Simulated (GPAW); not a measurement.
## tetragonal SnO monolayer in an electric field

Wanted: the out-of-plane polarisability of tetragonal SnO monolayer.

Calculated with GPAW 26.7.0; GPAW, PAW setups; layer in a repeated cell with vacuum, relaxation of atoms and in-plane cell, in the first sound run; inputs show where later runs differ.

### 1. The structure

The cell holds 4 atoms: 2 Sn and 2 O. Cell: a = 3.850 Å, b = 3.850 Å, c = 19.414 Å, α = 90.0°, β = 90.0°, γ = 90.0°. Vacuum lies along c.

### 2. Relaxation

Forces are removed first; all later runs use this geometry.

run.py reads:

```python
import json
import numpy as np
from ase import Atoms
from ase.filters import FrechetCellFilter
from ase.optimize import BFGS
from gpaw import GPAW, PW

slab = Atoms(
    ['Sn', 'O', 'O', 'Sn'],
    positions=[
        [1.92500, 0.00000, 9.00000],
        [0.00000, 0.00000, 9.70711],
        [1.92500, 1.92500, 9.70711],
        [0.00000, 1.92500, 10.41421]],
    cell=[[3.85, 0.0, 0.0], [0.0, 3.85, 0.0], [0.0, 0.0, 19.4142]],
    pbc=[True, True, True])

slab.calc = GPAW(mode=PW(600), xc='PBE', kpts={'size': (7, 7, 1), 'gamma': True},
                 occupations={'name': 'fermi-dirac', 'width': 0.05}, nbands='200%',
                 convergence={'density': 1e-05}, maxiter=200,
                 symmetry={'tolerance': 1e-3}, txt='slab.txt')
result = {}
# The in-plane cell is free; stress needs a cell that repeats along all three vectors
path = []
opt = BFGS(FrechetCellFilter(slab, mask=[1, 1, 0, 0, 0, 1]), maxstep=0.2)
opt.attach(lambda: path.append((slab.get_potential_energy(), slab.positions.tolist(), slab.get_forces().tolist())))
result['relaxed'] = bool(opt.run(fmax=0.02, steps=45))
result['path'] = path
result['cell'] = slab.cell.tolist()
print('in-plane lattice', slab.cell.cellpar().round(4)[[0, 1, 5]])
energy = slab.get_potential_energy()
fermi = slab.calc.get_fermi_level()
v = slab.calc.get_electrostatic_potential().mean((0, 1)) - fermi
n = slab.calc.get_pseudo_density().mean((0, 1))
L = slab.cell[2, 2]
z = np.arange(len(v)) * L / len(v)
low, high = slab.positions[:, 2].min(), slab.positions[:, 2].max()
below, above = np.interp([low - 6.8, high + 6.8], z, v)
slopes = [np.interp(x, z, np.gradient(v, z)) for x in (low - 6.8, high + 6.8)]
eps = np.array([[slab.calc.get_eigenvalues(k, s) for k in range(len(slab.calc.get_ibz_k_points()))]
                for s in range(slab.calc.get_number_of_spins())]) - fermi
top, bottom = eps[eps < 0].max(), eps[eps > 0].min()
dipole = slab.get_dipole_moment()[2]
print(f'energy {energy:.4f} eV, Fermi level {fermi:.4f} eV, dipole {dipole:.5f} e A')
print(f'potential 6.8 A off the faces, from the Fermi level: lower {below:.4f} eV, upper {above:.4f} eV')
print(f'slope of the potential there: lower {slopes[0]:.5f}, upper {slopes[1]:.5f} eV/A')
print(f'nearest levels on the mesh: {top:.4f} and {bottom:.4f} eV')
print('magnetic moment', round(slab.get_magnetic_moment(), 3))
result.update(energy=energy, fermi=fermi, dipole=dipole, below=below, above=above, slopes=slopes, edges=[top, bottom],
              z=z.tolist(), v=v.tolist(), n=n.tolist(), positions=slab.positions.tolist(),
              forces=slab.get_forces(apply_constraint=False).tolist(), moments=slab.get_magnetic_moments().tolist())
json.dump(result, open('result.json', 'w'))
```

Run with:

```
$ OMP_NUM_THREADS=1 OPENBLAS_NUM_THREADS=1 python run.py
```

The log of the run:

```text
Step          Energy          fmax
BFGS:    0      -19.568934        7.526732
BFGS:    1      -21.508494        5.170264
BFGS:    2      -23.060006        1.400412
BFGS:    3      -23.164087        0.784845
BFGS:    4      -23.194671        0.907472
BFGS:    5      -23.240703        0.956303
BFGS:    6      -23.278855        0.770431
BFGS:    7      -23.302580        0.634364
BFGS:    8      -23.306157        0.070878
BFGS:    9      -23.309727        0.002531
in-plane lattice [ 3.7724  3.7724 90.    ]
energy -23.3097 eV, Fermi level -1.2619 eV, dipole 0.00021 e A
potential 6.8 A off the faces, from the Fermi level: lower 4.0792 eV, upper 4.0788 eV
slope of the potential there: lower -0.00022, upper 0.00045 eV/A
nearest levels on the mesh: -1.4213 and 1.6716 eV
magnetic moment 0.0
```

The job ended after 6.8 min (1 thread of AMD EPYC 9B14 (Zen 4), shared host; peak memory 0.49 GiB).

Numbers from this step:

```yaml
dipole_along_the_normal: 2.07e-4 e·Å
levels_nearest_the_fermi_level_on_the_mesh: -1.421, 1.672 eV from the Fermi level
```

Table of electrostatic potential energy of an electron (without an applied field's), less the Fermi level, planar mean by z:

z (Å), electrostatic potential energy of an electron (without an applied field's), less the Fermi level, planar mean (eV) and a bar from the least value:
```
      0.0        4.1 ##############################
      0.5        4.1 ##############################
      1.0        4.1 ##############################
      1.5        4.1 ##############################
      2.0        4.1 ##############################
      2.5        4.1 ##############################
      3.0        4.1 ##############################
      3.5        4.1 ##############################
      4.0        4.1 ##############################
      4.5        4.1 ##############################
      5.0        4.1 ##############################
      5.5        4.1 ##############################
      6.0        4.0 ##############################
      6.5        3.8 ##############################
      7.0        3.2 ############################
      7.5        0.9 ########################
      8.0       -5.7 #############
      8.5      -13.1 
      9.0       -7.0 ###########
      9.5       -9.7 ######
     10.0       -7.7 #########
     10.5       -8.3 ########
     11.0      -12.7 #
     11.5       -4.1 ################
     12.0        1.5 #########################
     12.5        3.3 #############################
     13.0        3.9 ##############################
     13.5        4.0 ##############################
     14.0        4.1 ##############################
     14.5        4.1 ##############################
     15.0        4.1 ##############################
     15.5        4.1 ##############################
     16.0        4.1 ##############################
     16.5        4.1 ##############################
     17.0        4.1 ##############################
     17.5        4.1 ##############################
     18.0        4.1 ##############################
     18.5        4.1 ##############################
     19.0        4.1 ##############################
```

The pseudo valence density, planar mean oscillates, so the rows of the table below give means over windows of 0.5 Å about each position, cut where the curve ends. Its maxima inside the range that stand out by 2 % of the span (Å: e/Å³): 8.49: 1.01, 9.71: 1.07, 10.92: 1.01. Its minima: 9.01: 0.514, 10.40: 0.514.

Table of pseudo valence density, planar mean by z; means over each step:

```csv
z (Å),"pseudo valence density, planar mean (e/Å³)"
4.5,5.9e-5
5.0,2.2e-4
5.5,8.0e-4
6.0,0.00285
6.5,0.0101
7.0,0.0337
7.5,0.105
8.0,0.386
8.5,0.875
9.0,0.612
9.5,0.872
10.0,0.803
10.5,0.643
11.0,0.854
11.5,0.298
12.0,0.0861
12.5,0.0277
13.0,0.00831
13.5,0.00234
14.0,6.4e-4
14.5,1.7e-4
15.0,4.7e-5
```

The relaxation lowered the energy of the cell by 3.74 eV (energies extrapolated to zero smearing; the optimiser's log prints free energies). The largest force left on a free atom is 0.0025 eV/Å.

### 3. Plane waves, PBE

With the geometry fixed, the planar mean of the potential gives the vacuum level on each side.

This step: GPAW, PAW setups; slab in vacuum (GPAW 26.7.0).

The cell differs from the one that the last finished run ended in (c 19.414 → 20.393 Å).

run.py, as its differences from that of step 2:

```diff
@@ -3,4 +3,2 @@
 from ase import Atoms
-from ase.filters import FrechetCellFilter
-from ase.optimize import BFGS
 from gpaw import GPAW, PW
@@ -10,22 +8,15 @@
     positions=[
-        [1.92500, 0.00000, 9.00000],
-        [0.00000, 0.00000, 9.70711],
-        [1.92500, 1.92500, 9.70711],
-        [0.00000, 1.92500, 10.41421]],
-    cell=[[3.85, 0.0, 0.0], [0.0, 3.85, 0.0], [0.0, 0.0, 19.4142]],
-    pbc=[True, True, True])
+        [1.88622, -0.00000, 9.00000],
+        [-0.00000, -0.00000, 10.19631],
+        [1.88622, 1.88622, 10.19631],
+        [-0.00000, 1.88622, 11.39260]],
+    cell=[[3.77244, -0.0, 0.0], [-0.0, 3.77244, 0.0], [0.0, 0.0, 20.3926]],
+    pbc=[True, True, False])
 
-slab.calc = GPAW(mode=PW(600), xc='PBE', kpts={'size': (7, 7, 1), 'gamma': True},
+slab.calc = GPAW(mode=PW(500), xc='PBE', kpts={'size': (7, 7, 1), 'gamma': True},
                  occupations={'name': 'fermi-dirac', 'width': 0.05}, nbands='200%',
                  convergence={'density': 1e-05}, maxiter=200,
+                 poissonsolver={'dipolelayer': 'xy'},
                  symmetry={'tolerance': 1e-3}, txt='slab.txt')
 result = {}
-# The in-plane cell is free; stress needs a cell that repeats along all three vectors
-path = []
-opt = BFGS(FrechetCellFilter(slab, mask=[1, 1, 0, 0, 0, 1]), maxstep=0.2)
-opt.attach(lambda: path.append((slab.get_potential_energy(), slab.positions.tolist(), slab.get_forces().tolist())))
-result['relaxed'] = bool(opt.run(fmax=0.02, steps=45))
-result['path'] = path
-result['cell'] = slab.cell.tolist()
-print('in-plane lattice', slab.cell.cellpar().round(4)[[0, 1, 5]])
 energy = slab.get_potential_energy()
```

The log of the run:

```text
energy -22.6168 eV, Fermi level -1.6436 eV, dipole 0.00014 e A
potential 6.8 A off the faces, from the Fermi level: lower 4.3284 eV, upper 4.3270 eV
slope of the potential there: lower -0.00067, upper 0.00067 eV/A
nearest levels on the mesh: -1.1751 and 1.9119 eV
magnetic moment 0.0
```

Elapsed: 24 s, on 1 thread; peak memory 0.26 GiB.

Numbers from this step:

```yaml
dipole_along_the_normal: 1.41e-4 e·Å
levels_nearest_the_fermi_level_on_the_mesh: -1.175, 1.912 eV from the Fermi level
upper_work_function: 4.327 eV
lower_work_function: 4.328 eV
upper_ionisation_energy: 5.502 eV
```

Electrostatic potential energy of an electron (without an applied field's), less the Fermi level, planar mean against z:

```csv
z (Å),"electrostatic potential energy of an electron (without an applied field's), less the Fermi level, planar mean (eV)"
0.0,4.33
0.5,4.33
1.0,4.33
1.5,4.33
2.0,4.33
2.5,4.33
3.0,4.33
3.5,4.33
4.0,4.33
4.5,4.33
5.0,4.33
5.5,4.32
6.0,4.31
6.5,4.25
7.0,4.06
7.5,3.37
8.0,1.08
8.5,-5.64
9.0,-12.8
9.5,-6.60
10.0,-9.76
10.5,-7.24
11.0,-8.22
11.5,-12.4
12.0,-3.68
12.5,1.81
13.0,3.60
13.5,4.12
14.0,4.27
14.5,4.31
15.0,4.32
15.5,4.32
16.0,4.33
16.5,4.33
17.0,4.33
17.5,4.33
18.0,4.33
18.5,4.33
19.0,4.33
19.5,4.33
20.0,4.33
```

The pseudo valence density, planar mean oscillates, so the rows of the table below give means over windows of 0.5 Å about each position, cut where the curve ends. Its maxima inside the range that stand out by 2 % of the span (Å: e/Å³): 9.06: 0.996, 10.20: 1.06, 11.33: 0.996. Its minima: 9.63: 0.522, 10.76: 0.522.

The pseudo valence density, planar mean by z; means over each step:

```csv
z (Å),"pseudo valence density, planar mean (e/Å³)"
5.0,6.2e-5
5.5,2.3e-4
6.0,8.2e-4
6.5,0.00301
7.0,0.0107
7.5,0.0340
8.0,0.109
8.5,0.398
9.0,0.882
9.5,0.602
10.0,0.877
10.5,0.793
11.0,0.662
11.5,0.831
12.0,0.295
12.5,0.0836
13.0,0.0274
13.5,0.00804
14.0,0.00227
14.5,6.4e-4
15.0,1.7e-4
15.5,4.7e-5
```

The layer is gapped, so the Fermi level lies somewhere inside the gap, set by smearing and numerics, and these work functions are no property of the material; the band edges below the vacuum level are. The potential is flat to 6.7e-4 eV/Å where it is read, so the vacuum is wide enough.

### 4. Field on

A uniform field along the normal polarises the slab; the atoms stay fixed, so this is the electronic response alone.

run.py, as its differences from that of step 3:

```diff
@@ -4,2 +4,3 @@
 from gpaw import GPAW, PW
+from gpaw.external import ConstantElectricField
 
@@ -19,2 +20,3 @@
                  poissonsolver={'dipolelayer': 'xy'},
+                 external=ConstantElectricField(-0.2, [0, 0, 1]),
                  symmetry={'tolerance': 1e-3}, txt='slab.txt')
```

The log of the run:

```text
energy -22.6245 eV, Fermi level -1.1707 eV, dipole -0.07739 e A
potential 6.8 A off the faces, from the Fermi level: lower 3.3643 eV, upper 4.3484 eV
slope of the potential there: lower -0.00067, upper 0.00067 eV/A
nearest levels on the mesh: -1.6503 and 1.4336 eV
magnetic moment 0.0
```

The job ended after 50 s (1 thread; peak memory 0.37 GiB).

This step gave:

```
dipole along the normal                                         : -0.07739 e·Å
levels nearest the Fermi level on the mesh                      : -1.650, 1.434 eV from the Fermi level
potential below the slab, the applied field's own ramp left out : 3.364 eV from the Fermi level
potential above the slab, the applied field's own ramp left out : 4.348 eV from the Fermi level
```

The electrostatic potential energy of an electron (without an applied field's), less the Fermi level, planar mean by z:

z (Å), electrostatic potential energy of an electron (without an applied field's), less the Fermi level, planar mean (eV) and a bar from the least value:
```
      0.0        3.9 #############################
      0.5        3.4 ############################
      1.0        3.4 ############################
      1.5        3.4 ############################
      2.0        3.4 ############################
      2.5        3.4 ############################
      3.0        3.4 ############################
      3.5        3.4 ############################
      4.0        3.4 ############################
      4.5        3.4 ############################
      5.0        3.4 ############################
      5.5        3.4 ############################
      6.0        3.3 ############################
      6.5        3.3 ############################
      7.0        3.1 ############################
      7.5        2.5 ###########################
      8.0        0.2 #######################
      8.5       -6.4 ############
      9.0      -13.5 
      9.5       -7.2 ###########
     10.0      -10.3 #####
     10.5       -7.7 ##########
     11.0       -8.5 ########
     11.5      -12.6 #
     12.0       -3.8 ################
     12.5        1.7 ##########################
     13.0        3.6 #############################
     13.5        4.1 ##############################
     14.0        4.3 ##############################
     14.5        4.3 ##############################
     15.0        4.3 ##############################
     15.5        4.3 ##############################
     16.0        4.3 ##############################
     16.5        4.3 ##############################
     17.0        4.3 ##############################
     17.5        4.3 ##############################
     18.0        4.3 ##############################
     18.5        4.3 ##############################
     19.0        4.3 ##############################
     19.5        4.3 ##############################
     20.0        4.3 ##############################
```

Force by atom:

```csv
atom,x (eV/Å),y (eV/Å),z (eV/Å),size
Sn1,0.000,0.000,-0.108,0.108
O2,0.000,0.000,0.088,0.088
O3,0.000,0.000,0.088,0.088
Sn4,0.000,0.000,-0.066,0.066
```

The dipole is now -0.0774 e Å, against 1.4e-4 in the run without a field.

### 5. In a field

run.py, as its differences from that of step 4:

```diff
@@ -20,3 +20,3 @@
                  poissonsolver={'dipolelayer': 'xy'},
-                 external=ConstantElectricField(-0.2, [0, 0, 1]),
+                 external=ConstantElectricField(-0.1, [0, 0, 1]),
                  symmetry={'tolerance': 1e-3}, txt='slab.txt')
```

The log of the run:

```text
energy -22.6187 eV, Fermi level -1.1657 eV, dipole -0.03869 e A
potential 6.8 A off the faces, from the Fermi level: lower 3.6042 eV, upper 4.0961 eV
slope of the potential there: lower -0.00067, upper 0.00067 eV/A
nearest levels on the mesh: -1.6536 and 1.4326 eV
magnetic moment 0.0
```

Run time: 50 s. Hardware: 1 thread; peak memory 0.37 GiB.

This step gave:

```
dipole along the normal                                         : -0.03869 e·Å
levels nearest the Fermi level on the mesh                      : -1.654, 1.433 eV from the Fermi level
potential below the slab, the applied field's own ramp left out : 3.604 eV from the Fermi level
potential above the slab, the applied field's own ramp left out : 4.096 eV from the Fermi level
```

Table of electrostatic potential energy of an electron (without an applied field's), less the Fermi level, planar mean by z:

```csv
z (Å),"electrostatic potential energy of an electron (without an applied field's), less the Fermi level, planar mean (eV)"
0,3.85
1,3.60
2,3.60
3,3.60
4,3.60
5,3.60
6,3.58
7,3.35
8,0.413
9,-13.4
10,-10.3
11,-8.62
12,-4.00
13,3.34
14,4.03
15,4.09
16,4.09
17,4.10
18,4.10
19,4.10
20,4.08
```

Force by atom:

```csv
atom,x (eV/Å),y (eV/Å),z (eV/Å),size
Sn1,0.0000,0.0000,-0.0628,0.0628
O2,0.0000,0.0000,0.0438,0.0438
O3,0.0000,0.0000,0.0438,0.0438
Sn4,0.0000,0.0000,-0.0242,0.0242
```

The dipole is now -0.0387 e Å, against 1.4e-4 in the run without a field.

### 6. In a field

run.py, as its differences from that of step 5:

```diff
@@ -20,3 +20,3 @@
                  poissonsolver={'dipolelayer': 'xy'},
-                 external=ConstantElectricField(-0.1, [0, 0, 1]),
+                 external=ConstantElectricField(-0.05, [0, 0, 1]),
                  symmetry={'tolerance': 1e-3}, txt='slab.txt')
```

The log of the run:

```text
energy -22.6172 eV, Fermi level -1.1629 eV, dipole -0.01935 e A
potential 6.8 A off the faces, from the Fermi level: lower 3.7241 eV, upper 3.9701 eV
slope of the potential there: lower -0.00067, upper 0.00067 eV/A
nearest levels on the mesh: -1.6560 and 1.4308 eV
magnetic moment 0.0
```

Elapsed: 52 s, on 1 thread; peak memory 0.37 GiB.

### 7. Field on

run.py, as its differences from that of step 6:

```diff
@@ -20,3 +20,3 @@
                  poissonsolver={'dipolelayer': 'xy'},
-                 external=ConstantElectricField(-0.05, [0, 0, 1]),
+                 external=ConstantElectricField(0.05, [0, 0, 1]),
                  symmetry={'tolerance': 1e-3}, txt='slab.txt')
```

The log of the run:

```text
energy -22.6172 eV, Fermi level -1.1629 eV, dipole 0.01933 e A
potential 6.8 A off the faces, from the Fermi level: lower 3.9700 eV, upper 3.7243 eV
slope of the potential there: lower -0.00067, upper 0.00067 eV/A
nearest levels on the mesh: -1.6559 and 1.4309 eV
magnetic moment 0.0
```

It took 53 s on 1 thread; peak memory 0.37 GiB.

### 8. In a field

run.py, as its differences from that of step 7:

```diff
@@ -20,3 +20,3 @@
                  poissonsolver={'dipolelayer': 'xy'},
-                 external=ConstantElectricField(0.05, [0, 0, 1]),
+                 external=ConstantElectricField(0.1, [0, 0, 1]),
                  symmetry={'tolerance': 1e-3}, txt='slab.txt')
```

The log of the run:

```text
energy -22.6187 eV, Fermi level -1.1658 eV, dipole 0.03867 e A
potential 6.8 A off the faces, from the Fermi level: lower 4.0961 eV, upper 3.6044 eV
slope of the potential there: lower -0.00067, upper 0.00067 eV/A
nearest levels on the mesh: -1.6535 and 1.4327 eV
magnetic moment 0.0
```

Elapsed: 49 s, on 1 thread; peak memory 0.37 GiB.

The dipole is now 0.0387 e Å, against 1.4e-4 in the run without a field.

(Continued in part 2 of 2.)

[Logs are printed without paths, hosts, clocks, repeated set-up lines and the standing remarks that a program may print on its own settings, such as how far it seeks lower states.]

[Hosts, paths, dates, database ids (printed as entryN), source tags and the programs' standing remarks are cut or masked in the printed files.]
